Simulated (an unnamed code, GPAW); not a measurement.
**Dielectric function and optical constants of TiAg2P2 (model structure)**

Aim: the dielectric function of TiAg2P2 (model structure), and the optical constants that follow from it. The structure is a model built here, which may or may not match a known phase. It was built so: All Cu replaced by Ag and Zr replaced by Ti in the P-3m1 structure of ZrCu2P2. The cell is first relaxed with the unnamed code.

Calculated with GPAW 26.7.0; DFT, PBE, plane-wave PAW (GPAW data sets), scalar-relativistic, RPA, optical limit.

**1. The starting structure**

It takes space group P-3m1 (No. 164, trigonal). The conventional cell has a = 3.855 Å, b = 3.855 Å, c = 6.246 Å, α = 90.00°, β = 90.00°, γ = 120.00°. Nearest to Ag lie 4 P at 2.33 to 2.42 Å. Ti has 6 P at 2.73 Å nearest. P has 4 Ag at 2.33 to 2.42 Å and 3 Ti at 2.73 Å nearest. All Cu replaced by Ag and Zr replaced by Ti in the P-3m1 structure of ZrCu2P2. Farther neighbours are not listed.

**2. Relaxation**

Spectra hang on bond lengths, so the cell is first brought to its minimum.

This step: DFT, PBE, plane-wave PAW, default files, scalar-relativistic, relaxation (unnamed code).

The input, input.yaml:

```yaml
crystal:
  lattice:
    - [3.8547218146, 2.9e-09, 0.0]
    - [-1.9273609098, 3.3382870145, 0.0]
    - [0.0, 0.0, 6.24587046]
  atoms:
    - { symbol: Ag, position: [0.3333333333, 0.6666666667, 0.63888812] }
    - { symbol: Ag, position: [0.6666666667, 0.3333333333, 0.36111188] }
    - { symbol: Ti, position: [0.0, 0.0, 0.0] }
    - { symbol: P, position: [0.3333333333, 0.6666666667, 0.25217355] }
    - { symbol: P, position: [0.6666666667, 0.3333333333, 0.74782645] }
kpoints:
  mp_grid: { grid: [7, 7, 4] }
scf:
  occupations: { method: fermi_dirac, width: 0.05 }
hamiltonian:
  xc: pbe
output:
  forces: true
  stress: true
relax:
  f_tol: 0.02
  max_steps: 50
  cell: {}
```

Run with:

```bash
$ dft run input.yaml --threads 1 --pin off --max-ram 4096MiB --backend cpu --events-out ev --progress --plain --runs-dir out
```

Numbers of over 12 decimals in the logs are rounded to 6 here.

Log:

```text
Engine: dft, aarch64-unknown-linux-gnu
Pseudopotentials: kind: paw
Pseudopotential: Ag, paw, valence charge 19, recommended cutoff 420 eV (normal), Ag.paw
Pseudopotential: Ti, paw, valence charge 12, recommended cutoff 420 eV (normal), Ti.paw
Pseudopotential: P, paw, valence charge 5, recommended cutoff 420 eV (normal), P.paw
Functional definition: PBE
  parameter kappa = 0.804
  parameter beta = 0.066725
  exchange = pbe_x(kappa = kappa, mu = beta*pi^2/3)
  correlation = pbe_c(beta = beta)
Crystal: 5 atoms, lattice volume = 80.373 Å³
Basis set: ecut = 420 eV, 1557 PW (Γ), exchange–correlation on 54×54×90 points (8 copies of the dense FFT grid, shifted against one another)
Bands: 36, of which v1, the nominal top of the filled ones, is band 30 counted from 1 (29 counted from 0)
Symmetry: 12 space group operations
Space group: P-3m1 (ITA 164), of the structure as read, at distance tolerance 4.3e-5 Å
k-points: 28 of 196
Non-local potential: Ag, projectors of the file, l = 0: 3, l = 1: 2, l = 2: 2, l = 3: 1
Non-local potential: Ti, projectors of the file, l = 0: 3, l = 1: 2, l = 2: 3, l = 3: 1
Non-local potential: P, projectors of the file, l = 0: 2, l = 1: 2, l = 2: 2
PAW form: soft (Blöchl's): semilocal exchange-correlation on the pseudo side does not see the compensation charge
PAW one-centre angular grid: Ag, 590 points (default); XC on 64 Gauss nodes
PAW one-centre angular grid: Ti, 590 points (default); XC on 64 Gauss nodes
PAW one-centre angular grid: P, 110 points (default); XC on 64 Gauss nodes
Initial density: superposition of atomic densities (neutral atoms: chi_scale 0, normalization atom), corrected by the library's trained network
Initial wavefunctions: pseudopotential atomic-orbital guess
Functional: x = pbe(κ = 0.804, μ = 0.219515), c = pbe(β = 0.066725)
SCF iter   1: F=—  HF=-19192.019042 eV  |F-HF|=—  |Δ(HF+E_count)|=         —  Δρ=7.49e-3  dr2=1.00e-1  ethr=1.77e-3  ⟨swp⟩=6.3  Hψ=3988  notcnv=0
preconditioner: auto → Kerker (q_TF=auto, 2.599 Å⁻¹)  [metal: Δε(μ)=0.030 eV  Ē_g=7.422 eV  σ=0.050 eV  W_gap=0.15  n_scr=22 (ndim 8)  ℏωp=24.9 eV  f_vac=0.006  D(μ)=1.49/eV (n_scr^D=2)]
SCF iter   2: F=—  HF=-19192.014602 eV  |F-HF|=—  |Δ(HF+E_count)|=   4.44e-3  Δρ=4.08e-3  dr2=3.28e-2  ethr=1.67e-4  ⟨swp⟩=1.8  Hψ=1287  notcnv=0
SCF iter   3: F=—  HF=-19192.012070 eV  |F-HF|=—  |Δ(HF+E_count)|=   2.53e-3  Δρ=3.78e-4  dr2=4.53e-4  ethr=5.47e-5  ⟨swp⟩=1.2  Hψ=1018  notcnv=0
SCF iter   4: F=—  HF=-19192.012037 eV  |F-HF|=—  |Δ(HF+E_count)|=   3.34e-5  Δρ=1.09e-4  dr2=3.36e-5  ethr=7.54e-7  ⟨swp⟩=2.0  Hψ=1144  notcnv=0
SCF iter   5: F=—  HF=-19192.012043 eV  |F-HF|=—  |Δ(HF+E_count)|=   6.70e-6  Δρ=4.26e-5  dr2=4.63e-6  ethr=5.59e-8  ⟨swp⟩=2.1  Hψ=1307  notcnv=0
SCF iter   6: F=—  HF=-19192.012044 eV  |F-HF|=—  |Δ(HF+E_count)|=   3.10e-7  Δρ=2.21e-5  dr2=5.12e-7  ethr=7.72e-9  ⟨swp⟩=2.0  Hψ=1468  notcnv=0
SCF iter   7: F=-19192.012044 eV  HF=-19192.012044 eV  |F-HF|=3.70e-8  |Δ(HF+E_count)|=   9.76e-8  Δρ=9.09e-6  dr2=9.68e-8  ethr=1.67e-10  ⟨swp⟩=5.0  Hψ=3510  notcnv=0
SCF 1 converged in 7 iterations: F = -19192.012044 eV  dr2 = 9.68e-8
  greatest PAW one-centre occupation: 1.000 electrons in one spin orbital (limit 2), on the Ag atom at site 1 (counted from 0), in its partial waves of l = 0
relax step   1: F+E_penalty+E_count = -19192.01204382 eV  Δ(F+E_penalty+E_count) = +0.000e0 eV  max|allowed force component| = 3.612e0 eV/Å  Δτ_max = 0.0000 Å  P = +15.902 GPa  Ω = 80.373 Å³  (7 SCF iters, dr2 threshold 1.00e-7 eV, accepted)
Crystal: 5 atoms, lattice volume = 82.722 Å³
Basis set: ecut = 420 eV, 1617 PW (Γ), exchange–correlation on 54×54×90 points (8 copies of the dense FFT grid, shifted against one another)
Initial density: handed on by an earlier stage of this run
Initial wavefunctions: those handed on with the density
iter 1 solved again at ethr=2.65e-4 eV; its pass at ethr=3.10e-3 eV (dr2=1.59e-1 eV) is discarded
SCF iter   1: F=—  HF=-19193.066786 eV  |F-HF|=—  |Δ(HF+E_count)|=         —  Δρ=1.34e-2  dr2=1.60e-1  ethr=2.65e-4  ⟨swp⟩=1.5  Hψ=5142  notcnv=0
preconditioner: auto → LDOS  [metal: Δε(μ)=0.082 eV  Ē_g=7.147 eV  σ=0.050 eV  W_gap=0.39  n_scr=22 (ndim 8)  ℏωp=24.5 eV  f_vac=0.013  D(μ)=1.74/eV (n_scr^D=8)  β→1.0]
SCF iter   2: F=—  HF=-19193.076877 eV  |F-HF|=—  |Δ(HF+E_count)|=   1.01e-2  Δρ=1.43e-2  dr2=1.82e-1  ethr=2.65e-4  ⟨swp⟩=3.2  Hψ=2241  notcnv=0
SCF iter   3: F=—  HF=-19193.029507 eV  |F-HF|=—  |Δ(HF+E_count)|=   4.74e-2  Δρ=1.76e-3  dr2=2.26e-3  ethr=2.65e-4  ⟨swp⟩=2.2  Hψ=1871  notcnv=0
SCF iter   4: F=—  HF=-19193.029174 eV  |F-HF|=—  |Δ(HF+E_count)|=   3.33e-4  Δρ=4.11e-4  dr2=1.33e-4  ethr=3.77e-6  ⟨swp⟩=2.0  Hψ=1674  notcnv=0
SCF iter   5: F=—  HF=-19193.029139 eV  |F-HF|=—  |Δ(HF+E_count)|=   3.52e-5  Δρ=1.16e-4  dr2=1.40e-5  ethr=2.22e-7  ⟨swp⟩=2.0  Hψ=1508  notcnv=0
SCF iter   6: F=—  HF=-19193.029139 eV  |F-HF|=—  |Δ(HF+E_count)|=   3.12e-8  Δρ=3.60e-5  dr2=9.90e-7  ethr=2.34e-8  ⟨swp⟩=2.0  Hψ=1464  notcnv=0
SCF iter   7: F=-19193.029139 eV  HF=-19193.029140 eV  |F-HF|=2.96e-7  |Δ(HF+E_count)|=   6.70e-7  Δρ=1.52e-5  dr2=3.77e-7  ethr=8.33e-10  ⟨swp⟩=4.6  Hψ=3356  notcnv=0
SCF 2 converged in 7 iterations: F = -19193.029139 eV  dr2 = 3.77e-7
relax step   2: F+E_penalty+E_count = -19193.02913936 eV  Δ(F+E_penalty+E_count) = -1.017e0 eV  max|allowed force component| = 9.314e-1 eV/Å  Δτ_max = 0.1948 Å  P = +6.449 GPa  Ω = 82.722 Å³  energy of the carried Pulay correction = -7.673e-4 eV  (7 SCF iters, dr2 threshold 5.00e-7 eV, accepted)
Crystal: 5 atoms, lattice volume = 86.019 Å³
Basis set: ecut = 420 eV, 1713 PW (Γ), exchange–correlation on 54×54×90 points (8 copies of the dense FFT grid, shifted against one another)
iter 1 solved again at ethr=6.76e-4 eV; its pass at ethr=3.10e-3 eV (dr2=4.06e-1 eV) is discarded
SCF iter   1: F=—  HF=-19193.339035 eV  |F-HF|=—  |Δ(HF+E_count)|=         —  Δρ=1.54e-2  dr2=4.06e-1  ethr=6.76e-4  ⟨swp⟩=1.4  Hψ=4812  notcnv=0
preconditioner: auto → LDOS  [metal: Δε(μ)=0.077 eV  Ē_g=6.921 eV  σ=0.050 eV  W_gap=0.34  n_scr=22 (ndim 8)  ℏωp=24.0 eV  f_vac=0.012  D(μ)=1.58/eV (n_scr^D=2)  β→1.0]
SCF iter   2: F=—  HF=-19193.344880 eV  |F-HF|=—  |Δ(HF+E_count)|=   5.85e-3  Δρ=1.82e-2  dr2=4.78e-1  ethr=6.76e-4  ⟨swp⟩=3.0  Hψ=1677  notcnv=0
SCF iter   3: F=—  HF=-19193.284919 eV  |F-HF|=—  |Δ(HF+E_count)|=   6.00e-2  Δρ=1.47e-3  dr2=1.27e-3  ethr=6.76e-4  ⟨swp⟩=2.3  Hψ=1490  notcnv=0
SCF iter   4: F=—  HF=-19193.284757 eV  |F-HF|=—  |Δ(HF+E_count)|=   1.61e-4  Δρ=4.53e-4  dr2=2.03e-4  ethr=2.11e-6  ⟨swp⟩=2.2  Hψ=1519  notcnv=0
SCF iter   5: F=—  HF=-19193.284730 eV  |F-HF|=—  |Δ(HF+E_count)|=   2.76e-5  Δρ=1.74e-4  dr2=2.74e-5  ethr=3.38e-7  ⟨swp⟩=2.0  Hψ=1526  notcnv=0
SCF iter   6: F=—  HF=-19193.284726 eV  |F-HF|=—  |Δ(HF+E_count)|=   3.89e-6  Δρ=4.09e-5  dr2=2.08e-6  ethr=4.57e-8  ⟨swp⟩=2.0  Hψ=1491  notcnv=0
SCF iter   7: F=-19193.284726 eV  HF=-19193.284726 eV  |F-HF|=6.89e-9  |Δ(HF+E_count)|=   1.02e-7  Δρ=1.36e-5  dr2=1.56e-7  ethr=8.33e-10  ⟨swp⟩=4.6  Hψ=3354  notcnv=0
SCF 3 converged in 7 iterations: F = -19193.284726 eV  dr2 = 1.56e-7
relax step   3: F+E_penalty+E_count = -19193.28472576 eV  Δ(F+E_penalty+E_count) = -2.556e-1 eV  max|allowed force component| = 3.976e-1 eV/Å  Δτ_max = 0.0785 Å  P = +1.323 GPa  Ω = 86.019 Å³  energy of the carried Pulay correction = -1.808e-3 eV  (7 SCF iters, dr2 threshold 5.00e-7 eV, accepted)
[... from here on, the SCF cycles and remarks between the steps are left out ...]
relax step   4: F+E_penalty+E_count = -19193.36740801 eV  Δ(F+E_penalty+E_count) = -8.268e-2 eV  max|allowed force component| = 1.145e-1 eV/Å  Δτ_max = 0.0579 Å  P = -0.025 GPa  Ω = 87.276 Å³  energy of the carried Pulay correction = -2.194e-3 eV  (7 SCF iters, dr2 threshold 5.00e-7 eV, accepted)
relax step   5: F+E_penalty+E_count = -19193.37318285 eV  Δ(F+E_penalty+E_count) = -5.775e-3 eV  max|allowed force component| = 3.863e-2 eV/Å  Δτ_max = 0.0156 Å  P = -0.418 GPa  Ω = 87.699 Å³  energy of the carried Pulay correction = -2.322e-3 eV  (6 SCF iters, dr2 threshold 5.00e-7 eV, accepted)
relax step   6: F+E_penalty+E_count = -19193.37845079 eV  Δ(F+E_penalty+E_count) = -5.268e-3 eV  max|allowed force component| = 2.533e-2 eV/Å  Δτ_max = 0.0166 Å  P = -0.071 GPa  Ω = 87.504 Å³  energy of the carried Pulay correction = -2.263e-3 eV  (6 SCF iters, dr2 threshold 5.00e-7 eV, accepted)
relax step   7: F+E_penalty+E_count = -19193.37889607 eV  Δ(F+E_penalty+E_count) = -4.453e-4 eV  max|allowed force component| = 4.642e-2 eV/Å  Δτ_max = 0.0043 Å  P = -0.301 GPa  Ω = 87.733 Å³  energy of the carried Pulay correction = -2.333e-3 eV  (6 SCF iters, dr2 threshold 1.70e-7 eV, accepted)
relax step   8: F+E_penalty+E_count = -19193.37951286 eV  Δ(F+E_penalty+E_count) = -6.168e-4 eV  max|allowed force component| = 7.266e-3 eV/Å  Δτ_max = 0.0059 Å  P = +0.062 GPa  Ω = 87.457 Å³  energy of the carried Pulay correction = -2.249e-3 eV  (6 SCF iters, dr2 threshold 2.67e-7 eV, accepted)
relax step   9: F+E_penalty+E_count = -19193.37951671 eV  Δ(F+E_penalty+E_count) = -3.853e-6 eV  max|allowed force component| = 1.786e-3 eV/Å  Δτ_max = 0.0013 Å  P = -0.004 GPa  Ω = 87.514 Å³  energy of the carried Pulay correction = -2.266e-3 eV  (6 SCF iters, dr2 threshold 1.17e-8 eV, accepted)
relax step  10: F+E_penalty+E_count = -19193.38292551 eV  Δ(F+E_penalty+E_count) = -3.409e-3 eV  max|allowed force component| = 1.932e-3 eV/Å  Δτ_max = 0.0000 Å  P = +0.046 GPa  Ω = 87.514 Å³  stress off target by 1.37e-1 GPa  SCF on the basis re-selected at this cell (its energy is not comparable with the rows above)  (7 SCF iters)
relax step  11: F+E_penalty+E_count = -19193.38302735 eV  Δ(F+E_penalty+E_count) = -1.018e-4 eV  max|allowed force component| = 4.922e-4 eV/Å  Δτ_max = 0.0020 Å  P = +0.007 GPa  Ω = 87.577 Å³  energy of the carried Pulay correction = -1.546e-5 eV  (6 SCF iters, dr2 threshold 4.71e-8 eV, accepted)
iter 1 solved again at ethr=1.81e-7 eV; its pass at ethr=3.10e-3 eV (dr2=1.08e-4 eV) is discarded
SCF iter   1: F=—  HF=-19193.383068 eV  |F-HF|=—  |Δ(HF+E_count)|=         —  Δρ=2.29e-5  dr2=1.86e-8  ethr=1.81e-7  ⟨swp⟩=3.9  Hψ=6606  notcnv=0
eigensolver tolerance schedule: the retry pair's looser diagonalisation over-reported the residual by 5814.72 of it (diagonalisation noise at 0.51 of the residual, at the tolerance the schedule requests for it); recorded, not acted on — ethr = c·dr2/N_el stays at c = 1.0e-1
preconditioner: auto → Kerker (q_TF=auto, 2.562 Å⁻¹)  [metal: Δε(μ)=0.047 eV  Ē_g=6.537 eV  σ=0.050 eV  W_gap=0.22  n_scr=22 (ndim 8)  ℏωp=23.8 eV  f_vac=0.005  D(μ)=1.61/eV (n_scr^D=2)]
SCF iter   2: F=—  HF=-19193.383049 eV  |F-HF|=—  |Δ(HF+E_count)|=   1.93e-5  Δρ=1.16e-5  dr2=5.51e-9  ethr=3.11e-11  ⟨swp⟩=3.3  Hψ=2281  notcnv=0
SCF iter   3: F=—  HF=-19193.383050 eV  |F-HF|=—  |Δ(HF+E_count)|=   7.95e-7  Δρ=4.96e-7  dr2=6.12e-10  ethr=9.18e-12  ⟨swp⟩=2.4  Hψ=1595  notcnv=0
SCF iter   4: F=—  HF=-19193.383050 eV  |F-HF|=—  |Δ(HF+E_count)|=  1.09e-10  Δρ=3.37e-7  dr2=2.68e-10  ethr=1.02e-12  ⟨swp⟩=1.2  Hψ=1015  notcnv=0
iter 5 did not close the SCF: its close was put off for the readings that it lacked (scf_convergence_deferred on its scf_iter line)
SCF iter   5: F=-19193.383050 eV  HF=-19193.383050 eV  |F-HF|=1.09e-11  |Δ(HF+E_count)|=  2.04e-10  Δρ=1.66e-7  dr2=3.11e-11  ethr=1.00e-12  ⟨swp⟩=2.5  Hψ=1402  notcnv=0
SCF iter   6: F=-19193.383050 eV  HF=-19193.383050 eV  |F-HF|=3.64e-12  |Δ(HF+E_count)|=  1.09e-11  Δρ=4.90e-8  dr2=1.59e-12  ethr=1.00e-12  ⟨swp⟩=3.0  Hψ=3406  notcnv=0
SCF 12 converged in 6 iterations: F = -19193.383050 eV  dr2 = 1.59e-12
relax step  12: F+E_penalty+E_count = -19193.38304991 eV  Δ(F+E_penalty+E_count) = -2.256e-5 eV  max|allowed force component| = 4.939e-4 eV/Å  Δτ_max = 0.0000 Å  P = +0.006 GPa  Ω = 87.577 Å³  stress off target by 1.93e-2 GPa  SCF on the basis re-selected at this cell (its energy is not comparable with the rows above)  (6 SCF iters)
basis re-selected at this cell: Δ(F+E_penalty+E_count) = -2.256e-5 eV, ΔP = -0.000 GPa vs the last step (what re-selecting the basis moved, of the pressure what is left beyond the Pulay correction that the steps carried, after the strain that the cell walked since its last selection, with what the two solves' SCF thresholds leave and, on support functions, any second-order correction that the steps lacked; it is no m [...]
SCF converged after 6 iterations
Free energy (F): -19193.383050 eV
Harris-Foulkes:  -19193.383050 eV  (|F-HF|=3.64e-12)
Internal energy: -19193.369664 eV  (E = F + TS)
E sigma→0 (E₀):  -19193.376357 eV
Entropy (-TS):   -0.013386 eV (-2.677 meV/atom)
Fermi energy:    13.038381 eV
--- Per-component energies (eV) ---
  E_band       = -762.345476
  E_kinetic    = 1466.056767
  E_local      = -6974.504909  (includes V_loc(G=0)·N_el)
  E_nonlocal   = 235.059402
  E_hartree    = 3116.029114
  E_xc         = -590.746596
  E_vxc        = -714.145052  (∫ρ·V_xc dr)
  E_paw        = -9989.271559  (= ΣΔE_a)
  E_vpaw       = -1006.870670  (= ΣTr[D̂ρ^β])
  E_aug_tail   = 0.000749  (compensation charges beyond the density's cutoff)
  E_ewald      = -6455.992632
  E_smearing   = -0.013386  (= −TS)
  E_closure    = -0.000000  (closes the sum)
  Σ components = -19193.383050   (vs F -19193.383050, Δ=0.00e0)
--- Forces (eV/Å), atoms counted from 1 ---
  atom   1  Ag     0.00000000     0.00000000    -0.00049394
  atom   2  Ag    -0.00000000    -0.00000000     0.00049394
  atom   3  Ti    -0.00000000    -0.00000000     0.00000000
  atom   4  P     -0.00000000    -0.00000000    -0.00029131
  atom   5  P      0.00000000     0.00000000     0.00029131
  max |Σ_I F_I| component: 3.70e-17 eV/Å
--- Stress (GPa, compression-positive) ---
       -0.000474      -0.000000      -0.000000
       -0.000000      -0.000474      -0.000000
       -0.000000      -0.000000       0.019326
  P = ⅓ Tr σ = 0.0061 GPa (0.061 kbar)
--- Relaxed structure (10 steps of the walk, 10 accepted, 2 SCFs on fresh bases) ---
  F+E_penalty+E_count = -19193.38304991 eV   max|allowed force component| = 4.939e-4 eV/Å   (the final SCF, on the basis selected at the relaxed cell)
  cell:  # Å, volume = 87.5769 Å³
    - [3.855818, 2.8941986217636908e-9, 1.1031839623766283e-17]
    - [-1.927909, 3.339236, -1.1031839614204717e-17]
    - [1.7875074926181413e-17, -1.0320179284636559e-17, 6.801829]
  atoms:
    - { symbol: Ag, position: [0.333333, 0.666667, 0.631726] }
    - { symbol: Ag, position: [0.666667, 0.333333, 0.368274] }
    - { symbol: Ti, position: [0, 0, -8.88765650628909e-19] }
    - { symbol: P, position: [0.333333, 0.666667, 0.193539] }
    - { symbol: P, position: [0.666667, 0.333333, 0.806461] }
```

Wall time 55 s (1 thread of Arm Neoverse V1, shared host); peak memory 0.4 GiB.

Relaxation path:

```tsv
step	energy less that of the first step (eV)	largest force component (eV/Å)	pressure (GPa)	volume (Å³)
1	0.0000	3.6120	15.90	80.37
2	-1.0171	0.9314	6.45	82.72
3	-1.2727	0.3976	1.32	86.02
4	-1.3554	0.1145	-0.02	87.28
5	-1.3611	0.0386	-0.42	87.70
6	-1.3664	0.0253	-0.07	87.50
7	-1.3669	0.0464	-0.30	87.73
8	-1.3675	0.0073	0.06	87.46
9	-1.3675	0.0018	0.00	87.51
10*	-1.3709	0.0019	0.05	87.51
11	-1.3710	0.0005	0.01	87.58
12*	-1.3710	0.0005	0.01	87.58
```

Relaxation steps marked * repeat the geometry before them on a plane-wave basis chosen anew for their cell, so energy and pressure can jump there.

Forces are held to the 12 operations that the run works with; a distortion that breaks them can't arise in this run.

```tsv
conventional cell, symmetrised	before	after	change
a (Å)	3.855	3.856	+0.0 %
b (Å)	3.855	3.856	+0.0 %
c (Å)	6.246	6.802	+8.9 %
volume (Å³/atom)	16.07	17.52	+9.0 %
```

The atoms that moved most (Å, as changes of fractional coordinates times the final cell):

```tsv
atom	dx	dy	dz	length
P5	0.000	0.000	0.399	0.399
P4	0.000	0.000	-0.399	0.399
Ag2	0.000	0.000	0.049	0.049
Ag1	0.000	0.000	-0.049	0.049
```

The relaxed structure:

```cif
data_structure
_symmetry_space_group_name_H-M 'P 1'
_symmetry_Int_Tables_number 1
_cell_length_a 3.8558
_cell_length_b 3.8558
_cell_length_c 6.8018
_cell_angle_alpha 90.000
_cell_angle_beta 90.000
_cell_angle_gamma 120.000
_cell_volume 87.58
loop_
_atom_site_label
_atom_site_type_symbol
_atom_site_fract_x
_atom_site_fract_y
_atom_site_fract_z
_atom_site_occupancy
Ag1 Ag 0.33333 0.66667 0.63173 1
Ag2 Ag 0.66667 0.33333 0.36827 1
Ti3 Ti 0.00000 0.00000 0.00000 1
P4 P 0.33333 0.66667 0.19354 1
P5 P 0.66667 0.33333 0.80646 1
```

The relaxation ends with a largest force component of 4.9e-4 eV/Å and a pressure of 0.01 GPa.

(Part 1 of 2 ends here.)

[Machine, clock and banner lines and Python warnings are left out of the logs.]

[Logs are printed without paths, hosts, clocks, repeated set-up lines and the standing remarks that a program may print on its own settings, such as how far it seeks lower states.]

[Hosts, paths, dates, database ids (printed as entryN), source tags and the programs' standing remarks are cut or masked in the printed files.]
